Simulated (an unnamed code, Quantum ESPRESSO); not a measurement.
# Complex bands of TlBr, caesium chloride type, lattice constant set to 4.118 Å, part 2 of 2

Aim: how fast states decay in the gap of TlBr, caesium chloride type, lattice constant set to 4.118 Å.

Quantum ESPRESSO 7.5; plane-wave DFT, LDA, GBRV ultrasoft pseudopotentials; cross-check by the unnamed code with PAW datasets.

So far. Step 2 (Self-consistent run): The run needed 9 iterations to bring the estimated error under 1e-09 Ry.

## 5. Cross-check with the unnamed code

A second code with its own PAW datasets, on the same atoms.

Level of this step: plane-wave DFT, LDA, unnamed-code PAW (unnamed code).

input.yaml reads:

```yaml
crystal:
  lattice:
    - [4.118, 0.0, 0.0]
    - [0.0, 4.118, 0.0]
    - [0.0, 0.0, 4.118]
  atoms:
    - { symbol: Tl, position: [0.0, 0.0, 0.0] }
    - { symbol: Br, position: [0.5, 0.5, 0.5] }
kpoints:
  mp_grid: { grid: [6, 6, 6] }
hamiltonian:
  xc: lda
scf:
  occupations: { method: fixed }
  convergence: { dr2_threshold: 1.0e-09 }
output:
  transmission:
    leads: [[0, 0]]
    kpoints: [[0, 0], [0.5, 0], [0.5, 0.5], [0.25, 0]]
    e_range: [-1.92, 7.44]
    de: 0.24
```

Run with:

```bash
$ dft run input.yaml --threads 2 --pin off --max-ram 4096MiB --backend cpu --events-out ev --progress --plain --runs-dir out
```

Run time: 18 s. Hardware: 2 threads of Intel Xeon Platinum 8488C (Sapphire Rapids), shared host; peak memory 0.43 GiB.

Numbers from this step:

| Item | Value |
| --- | --- |
| free energy | -13841.7155 eV |
| gap by band count | 1.902 eV |
| symmetry operations | 48 |
| slowest decay at the grid energy nearest mid-gap | 0.1702 Å⁻¹ |
| peak of the smallest κ at the zone centre | 0.1714 Å⁻¹ |
| peak of the smallest κ at (1/2, 0) | 0.1920 Å⁻¹ |
| peak of the smallest κ at (1/2, 1/2) | 0.3279 Å⁻¹ |
| peak of the smallest κ at (1/4, 0) | 0.4003 Å⁻¹ |
| valence top, on the run's zero | 3.501 eV |

K across = (0, 0) in the cell's reciprocal vectors; values within 0.0025 1/Å of each other count once, columns are sorted by size at each energy, a dash where no further value was kept. Im kz of the slowest decaying states against energy, zero at the highest filled level of the SCF mesh:

```
energy (eV)  decay 1 (Å⁻¹)  decay 2 (Å⁻¹)  decay 3 (Å⁻¹)
      -1.92          0.504          0.671           1.50
      -1.68          0.470          0.606           1.50
      -1.20          0.372          0.416           1.47
      -0.96          0.225          0.277           1.46
      -0.72          0.394           1.45              -
      -0.24          0.301          0.475           1.42
       0.00        0.00238          0.402          0.494
       0.24          0.129          0.462          0.507
       0.72          0.171          0.523          0.531
       0.96          0.170          0.527          0.552
       1.20          0.159          0.529          0.566
       1.68         0.0998          0.530          0.580
       1.92          0.529          0.582           1.30
       2.16          0.526          0.581           1.28
       2.64          0.518          0.570           1.25
       2.88          0.512          0.561           1.23
       3.36          0.499          0.535           1.15
       3.60          0.490          0.518           1.11
       3.84          0.481          0.497           1.07
       4.32          0.446          0.460          0.987
       4.56          0.412          0.449          0.942
       4.80          0.372          0.436          0.896
       5.28          0.253          0.407          0.797
       5.52          0.142          0.391          0.743
       5.76          0.373          0.685          1.000
       6.24          0.334          0.551          0.951
       6.48          0.313          0.470          0.924
       6.72          0.290          0.370          0.896
       7.20          0.245          0.301          0.834
       7.44          0.227          0.366          0.799
```

K across = (0, 0) in the cell's reciprocal vectors. Table of Re kz of states that move upwards by energy, zero at the highest filled level of the SCF mesh:

```csv
energy (eV),channel 1 (Å⁻¹),channel 2 (Å⁻¹),channel 3 (Å⁻¹)
-1.92,-,-,-
-1.68,-,-,-
-1.44,-,-,-
-1.20,-,-,-
-0.96,-,-,-
-0.72,0.330,0.330,0.340
-0.48,0.486,0.653,0.653
-0.24,0.596,-,-
0.00,-,-,-
0.24,-,-,-
0.72,-,-,-
0.96,-,-,-
1.20,-,-,-
1.44,-,-,-
1.68,-,-,-
1.92,-0.733,-,-
2.16,-0.647,-,-
2.40,-0.596,-,-
2.64,-0.554,-,-
2.88,-0.516,-,-
3.12,-0.481,-,-
3.36,-0.448,-,-
3.60,-0.416,-,-
3.84,-0.386,-,-
4.08,-0.356,-,-
4.32,-0.327,-,-
4.56,-0.298,-,-
4.80,-0.270,-,-
5.28,-0.213,-,-
5.52,-0.185,-,-
5.76,-0.588,-0.588,-0.156
6.00,-0.462,-0.462,-0.126
6.24,-0.357,-0.357,-0.0944
6.48,-0.246,-0.246,-0.0600
6.72,-0.0641,-0.0641,-0.0133
6.96,-,-,-
7.20,0.0352,0.181,-
7.44,0.0859,0.349,-
```

K across = (1/2, 0) in the cell's reciprocal vectors; values within 0.0025 1/Å of each other count once, columns are sorted by size at each energy, a dash where no further value was kept. The Im kz of the slowest decaying states by energy, zero at the highest filled level of the SCF mesh:

```
energy (eV)  decay 1 (Å⁻¹)  decay 2 (Å⁻¹)  decay 3 (Å⁻¹)
      -1.92           1.14           1.15           1.17
      -1.68           1.11           1.13           1.14
      -1.44           1.03           1.11           1.13
      -1.20          0.945           1.10           1.11
      -0.96          0.834           1.08           1.10
      -0.72          0.671           1.06           1.08
      -0.48          0.248           1.05           1.07
      -0.24          0.115          0.487           1.03
       0.00        0.00244          0.155          0.679
       0.24          0.178          0.183          0.769
       0.72          0.192          0.314          0.861
       0.96          0.187          0.362          0.886
       1.20          0.174          0.407          0.904
       1.44          0.151          0.450          0.886
       1.68          0.111          0.496          0.865
       1.92          0.550          0.843          0.874
       2.16          0.630          0.821          0.850
       2.40          0.731          0.799          0.824
       2.64          0.707          0.777          0.797
       2.88          0.681          0.755          0.768
       3.12          0.654          0.733          0.738
       3.36          0.623          0.706          0.711
       3.60          0.590          0.671          0.690
       3.84          0.553          0.634          0.669
       4.08          0.508          0.594          0.648
       4.32          0.451          0.549          0.627
       4.56          0.232          0.477          0.500
       4.80          0.105          0.443          0.562
       5.28          0.184          0.291          0.544
       5.52          0.159          0.202          0.522
       5.76          0.113          0.212          0.500
       6.00          0.172          0.216          0.478
       6.24          0.205          0.215          0.454
       6.48          0.207          0.226          0.428
       6.72          0.194          0.239          0.401
       6.96         0.0615          0.173          0.248
       7.20          0.140          0.162          0.252
       7.44         0.0833          0.207          0.254
```

K across = (1/2, 1/2) in the cell's reciprocal vectors; values within 0.0025 1/Å of each other count once, columns are sorted by size at each energy, a dash where no further value was kept. Table of Im kz of the slowest decaying states by energy, zero at the highest filled level of the SCF mesh:

| energy (eV) | decay 1 (Å⁻¹) | decay 2 (Å⁻¹) | decay 3 (Å⁻¹) |
| --- | --- | --- | --- |
| -1.92 | 0.343 | 0.346 | - |
| -1.68 | 0.251 | 0.359 | - |
| -1.44 | 0.0423 | 0.370 | - |
| -1.20 | 0.199 | 0.375 | - |
| -0.96 | 0.264 | 0.377 | - |
| -0.72 | 0.302 | 0.376 | - |
| -0.48 | 0.325 | 0.372 | - |
| -0.24 | 0.148 | 0.339 | 0.365 |
| 0.00 | 0.237 | 0.346 | 0.356 |
| 0.24 | 0.290 | 0.345 | 0.348 |
| 0.72 | 0.315 | 0.335 | 0.356 |
| 0.96 | 0.295 | 0.321 | 0.378 |
| 1.20 | 0.272 | 0.302 | 0.395 |
| 1.44 | 0.246 | 0.277 | 0.408 |
| 1.68 | 0.213 | 0.244 | 0.418 |
| 1.92 | 0.172 | 0.201 | 0.425 |
| 2.16 | 0.115 | 0.135 | 0.430 |
| 2.40 | 0.434 | 1.39 | - |
| 2.64 | 0.435 | 1.38 | - |
| 2.88 | 0.435 | 1.36 | - |
| 3.12 | 0.434 | 1.35 | - |
| 3.36 | 0.431 | 1.33 | - |
| 3.60 | 0.427 | 1.32 | - |
| 3.84 | 0.421 | 1.30 | - |
| 4.08 | 0.415 | 1.29 | - |
| 4.32 | 0.407 | 1.27 | - |
| 4.56 | 0.397 | 1.26 | - |
| 4.80 | 0.120 | 0.387 | 1.24 |
| 5.28 | 0.22 | 0.361 | 1.21 |
| 5.52 | 0.250 | 0.346 | 1.19 |
| 5.76 | 0.273 | 0.329 | 1.17 |
| 6.00 | 0.291 | 0.310 | 1.15 |
| 6.24 | 0.288 | 0.306 | 1.13 |
| 6.48 | 0.263 | 0.318 | 1.11 |
| 6.72 | 0.234 | 0.326 | 1.09 |
| 6.96 | 0.0261 | 0.200 | 0.333 |
| 7.20 | 0.0699 | 0.156 | 0.337 |
| 7.44 | 0.0893 | 0.340 | 1.03 |

K across = (1/4, 0) in the cell's reciprocal vectors; values within 0.0025 1/Å of each other count once, columns are sorted by size at each energy, a dash where no further value was kept. Table of Im kz of the slowest decaying states by energy, zero at the highest filled level of the SCF mesh:

```csv
energy (eV),decay 1 (Å⁻¹),decay 2 (Å⁻¹),decay 3 (Å⁻¹)
-1.92,0.173,0.804,1.06
-1.68,0.747,1.04,1.42
-1.44,0.103,0.678,1.01
-1.20,0.111,0.590,0.982
-0.96,0.0462,0.462,0.951
-0.72,0.199,0.919,1.35
-0.48,0.885,1.33,1.45
-0.24,0.345,0.849,1.32
0.00,0.170,0.479,0.810
0.24,0.248,0.555,0.770
0.72,0.339,0.639,0.688
0.96,0.367,0.650,0.665
1.20,0.386,0.616,0.684
1.44,0.397,0.587,0.697
1.68,0.400,0.562,0.706
1.92,0.397,0.540,0.712
2.16,0.386,0.520,0.715
2.40,0.370,0.501,0.715
2.64,0.345,0.480,0.713
2.88,0.308,0.458,0.709
3.12,0.247,0.432,0.702
3.36,0.246,0.399,0.694
3.60,0.322,0.352,0.684
3.84,0.252,0.342,0.671
4.08,0.238,0.342,0.656
4.32,0.271,0.326,0.639
4.56,0.284,0.287,0.620
4.80,0.192,0.288,0.596
5.28,0.360,0.535,0.672
5.52,0.405,0.493,0.627
5.76,0.432,0.435,0.561
6.00,0.319,0.438,0.454
6.24,0.0464,0.218,0.466
6.48,0.0952,0.407,0.471
6.72,0.112,0.443,0.461
6.96,0.114,0.411,0.467
7.20,0.0993,0.381,0.459
7.44,0.0516,0.351,0.446
```

## 6. By hand

T falls as exp(−2κd). With κ = 0.171 1/Å, 10 Å of barrier pass exp(−2 × 0.171 × 10) = 0.033 of that channel, interfaces aside.

## 7. What came out

```yaml
gap_on_the_scf_mesh: 1.90 eV
smallest_kappa_at_mid_gap_among_the_four_k_points_at_the_zone_centre: 0.171 Å⁻¹
peak_of_the_smallest_kappa_in_the_stop_band_at_the_zone_centre: 0.172 Å⁻¹
peak_of_the_smallest_kappa_in_the_stop_band_at_1_over_2_0: 0.192 Å⁻¹
peak_of_the_smallest_kappa_in_the_stop_band_at_1_over_2_1_over_2: 0.328 Å⁻¹
peak_of_the_smallest_kappa_in_the_stop_band_at_1_over_4_0: 0.401 Å⁻¹
energy_of_the_peak_at_the_zone_centre_over_the_highest_filled_level: 0.72 eV
peak_at_the_zone_centre_by_dft: 0.171 Å⁻¹
```

In words: With a gap of 1.90 eV on the mesh, the smallest κ at mid-gap among the four k points, at the zone centre is 0.171 Å⁻¹ (LDA, GBRV ultrasoft). For a barrier with the Fermi level at mid-gap the slowest state found, at the zone centre, loses a factor of ten in probability every 6.7 Å or so. Stop bands away from the zone centre are mostly wider than the gap, so their peaks can lie above the conduction bottom. At the zone centre pwcond's peak is 0.172 and the unnamed code's 0.171 1/Å, 0 % apart. A semilocal gap is too small, often by a third to a half and by more in narrow-gap crystals, so real barriers decay faster. Spin-orbit coupling is left out; depending on the atoms that carry the levels of interest, it can split and shift them by tenths of an eV to an eV or more.

[Logs are printed without paths, hosts, clocks, repeated set-up lines and the standing remarks that a program may print on its own settings, such as how far it seeks lower states.]

[Hosts, paths, dates, database ids (printed as entryN), source tags and the programs' standing remarks are cut or masked in the printed files.]

[Maps of the electrostatic potential energy from the unnamed code leave out the sawtooth potential of an applied field or a dipole correction, so their vacuum need not be flat; planar profiles and work functions include it.]
